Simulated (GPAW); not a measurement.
# Screening of a field by H-GeGe-H chair monolayer, part 2 of 2

Aim: the dipole that a field along the normal induces in H-GeGe-H chair monolayer.

GPAW 26.7.0; GPAW, PAW setups; layer in a repeated cell with vacuum, relaxation of atoms and in-plane cell (the session's first sound run).

So far. Step 5 (In a field): The dipole is now -0.0304 e Å, against 0.0012 in the run without a field. Step 8 (Field on): The dipole is now 0.0304 e Å, against 0.0012 in the run without a field.

## (9) In a field

Level of this step: GPAW, PAW setups; slab in vacuum (GPAW).

File run.py:

```python
import json
import numpy as np
from ase import Atoms
from gpaw import GPAW, PW
from gpaw.external import ConstantElectricField

slab = Atoms(
    ['H', 'Ge', 'Ge', 'H'],
    positions=[
        [2.03738, 1.17628, 7.00000],
        [2.03738, 1.17628, 8.56375],
        [0.00000, 2.35256, 9.29787],
        [0.00000, 2.35256, 10.86161]],
    cell=[[4.07475, -0.0, 0.0], [-2.03738, 3.52884, 0.0], [0.0, 0.0, 17.8616]],
    pbc=[True, True, False])

slab.calc = GPAW(mode=PW(500), xc='PBE', kpts={'size': (9, 9, 1), 'gamma': True},
                 occupations={'name': 'fermi-dirac', 'width': 0.05}, nbands='200%',
                 convergence={'density': 1e-05}, maxiter=200,
                 poissonsolver={'dipolelayer': 'xy'},
                 external=ConstantElectricField(0.2, [0, 0, 1]),
                 symmetry={'tolerance': 1e-3}, txt='slab.txt')
result = {}
energy = slab.get_potential_energy()
fermi = slab.calc.get_fermi_level()
v = slab.calc.get_electrostatic_potential().mean((0, 1)) - fermi
n = slab.calc.get_pseudo_density().mean((0, 1))
L = slab.cell[2, 2]
z = np.arange(len(v)) * L / len(v)
low, high = slab.positions[:, 2].min(), slab.positions[:, 2].max()
below, above = np.interp([low - 4.8, high + 4.8], z, v)
slopes = [np.interp(x, z, np.gradient(v, z)) for x in (low - 4.8, high + 4.8)]
eps = np.array([[slab.calc.get_eigenvalues(k, s) for k in range(len(slab.calc.get_ibz_k_points()))]
                for s in range(slab.calc.get_number_of_spins())]) - fermi
top, bottom = eps[eps < 0].max(), eps[eps > 0].min()
dipole = slab.get_dipole_moment()[2]
print(f'energy {energy:.4f} eV, Fermi level {fermi:.4f} eV, dipole {dipole:.5f} e A')
print(f'potential 4.8 A off the faces, from the Fermi level: lower {below:.4f} eV, upper {above:.4f} eV')
print(f'slope of the potential there: lower {slopes[0]:.5f}, upper {slopes[1]:.5f} eV/A')
print(f'nearest levels on the mesh: {top:.4f} and {bottom:.4f} eV')
print('magnetic moment', round(slab.get_magnetic_moment(), 3))
result.update(energy=energy, fermi=fermi, dipole=dipole, below=below, above=above, slopes=slopes, edges=[top, bottom],
              z=z.tolist(), v=v.tolist(), n=n.tolist(), positions=slab.positions.tolist(),
              forces=slab.get_forces(apply_constraint=False).tolist(), moments=slab.get_magnetic_moments().tolist())
json.dump(result, open('result.json', 'w'))
```

The run is started by

```
$ OMP_NUM_THREADS=1 OPENBLAS_NUM_THREADS=1 python run.py
```

What it wrote:

```text
energy -15.3440 eV, Fermi level -2.5012 eV, dipole 0.06083 e A
potential 4.8 A off the faces, from the Fermi level: lower 4.8256 eV, upper 4.0600 eV
slope of the potential there: lower -0.00026, upper 0.00028 eV/A
nearest levels on the mesh: -0.5292 and 0.4937 eV
magnetic moment 0.0
```

Run time: 84 s. Hardware: 1 thread of Arm Neoverse V1, shared host; peak memory 0.31 GiB.

The dipole is now 0.0608 e Å, against 0.0012 in the run without a field.

## (10) In a field

run.py: that of step 9 with these lines changed.

```diff
@@ -20,3 +20,3 @@
                  poissonsolver={'dipolelayer': 'xy'},
-                 external=ConstantElectricField(0.2, [0, 0, 1]),
+                 external=ConstantElectricField(0.3, [0, 0, 1]),
                  symmetry={'tolerance': 1e-3}, txt='slab.txt')
```

What it wrote:

```text
energy -15.3516 eV, Fermi level -2.5041 eV, dipole 0.09127 e A
potential 4.8 A off the faces, from the Fermi level: lower 5.0209 eV, upper 3.8723 eV
slope of the potential there: lower -0.00026, upper 0.00029 eV/A
nearest levels on the mesh: -0.5288 and 0.4933 eV
magnetic moment 0.0
```

Wall time 81 s (1 thread); peak memory 0.31 GiB.

The dipole is now 0.0913 e Å, against 0.0012 in the run without a field.

## (11) The series

The members are put on one axis.

This step: induced dipole against applied field (GPAW 26.7.0).

Dipole along the normal against field:

| field (V/Å) | dipole along the normal (e·Å) |
| --- | --- |
| -0.200 | -0.0608 |
| -0.100 | -0.0304 |
| -0.050 | -0.0152 |
| 0.000 | 0.00125 |
| 0.050 | 0.0152 |
| 0.100 | 0.0304 |
| 0.200 | 0.0608 |
| 0.300 | 0.0913 |

## (12) A changed run

One more run, with changed settings.

This step: GPAW, PAW setups; slab in vacuum (GPAW 26.7.0).

run.py: that of step 10 with these lines changed.

```diff
@@ -14,3 +14,3 @@
     cell=[[4.07475, -0.0, 0.0], [-2.03738, 3.52884, 0.0], [0.0, 0.0, 17.8616]],
-    pbc=[True, True, False])
+    pbc=[True, True, True])
 
@@ -18,5 +18,4 @@
                  occupations={'name': 'fermi-dirac', 'width': 0.05}, nbands='200%',
-                 convergence={'density': 1e-05}, maxiter=200,
-                 poissonsolver={'dipolelayer': 'xy'},
-                 external=ConstantElectricField(0.3, [0, 0, 1]),
+                 convergence={'density': 1e-05}, maxiter=50,
+                 external=ConstantElectricField(0.1, [0, 0, 1]),
                  symmetry={'tolerance': 1e-3}, txt='slab.txt')
```

What it wrote:

```text
energy -15.3398 eV, Fermi level -2.4999 eV, dipole 0.03870 e A
potential 4.8 A off the faces, from the Fermi level: lower 4.5010 eV, upper 4.3810 eV
slope of the potential there: lower 0.02699, upper 0.02754 eV/A
nearest levels on the mesh: -0.5294 and 0.4939 eV
magnetic moment 0.0
```

Elapsed: 81 s, on 1 thread; peak memory 0.3 GiB.

The run finished. A setting was moved off its sound value on purpose, so it serves as a test and not as the result.

The fault put into the input: a field without a dipole layer in a repeating cell (field = 0.1, dipole = false and pbc_z = true).

The two runs compared:

| quantity | this run | sound run | difference |
| --- | --- | --- | --- |
| dipole along the normal (e·Å) | 0.038703 | 0.0012489 | 0.0375 |

The two runs differ clearly in the dipole along the normal: 0.0387 e·Å against 0.00125 e·Å.

## (13) Outcome

| Quantity | Value |
| --- | --- |
| work function, both faces (Fermi level placed in the gap by the smearing) | 4.44 eV |
| ionisation energy from the upper face (highest filled level on the mesh) | 4.97 eV |
| electron affinity from the upper face (lowest empty Kohn-Sham level on the mesh) | 3.94 eV |
| dipole along the normal | 0.0012 e Å, near the numerical noise |
| induced dipole per field | 0.304 e Å per V/Å |
| out-of-plane polarisability per area, α/(ε0 A) | 3.83 Å |

**Reading.** The field induces 0.304 e Å per V/Å, a polarisable thickness α/(ε0 A) of 3.83 Å beside 3.86 Å between the outermost nuclei. A perfect conductor would give the distance between its two image planes; a dielectric of thickness t gives t(1 - 1/ε). The levels nearest the Fermi level on the mesh lie 1.02 eV apart, so the slab is gapped there: the smearing puts the Fermi level inside the gap, and from either face the ionisation energy is the work function plus 0.53 eV. Both are Kohn-Sham levels on the mesh, and semilocal gaps are too small, so the affinity tends to come out too large and the ionisation energy too small. The induced dipole is linear in the field over this range. The small printed dipole stands for a step of -16 meV from the lower to the upper face, and the probes find -1.8 meV; values this small are near the numerical noise of both. The layer's cell and atoms come from the relaxation; spin-orbit coupling and temperature are left out.

[Logs are printed without paths, hosts, clocks, repeated set-up lines and the standing remarks that a program may print on its own settings, such as how far it seeks lower states.]

[Hosts, paths, dates, database ids (printed as entryN), source tags and the programs' standing remarks are cut or masked in the printed files.]
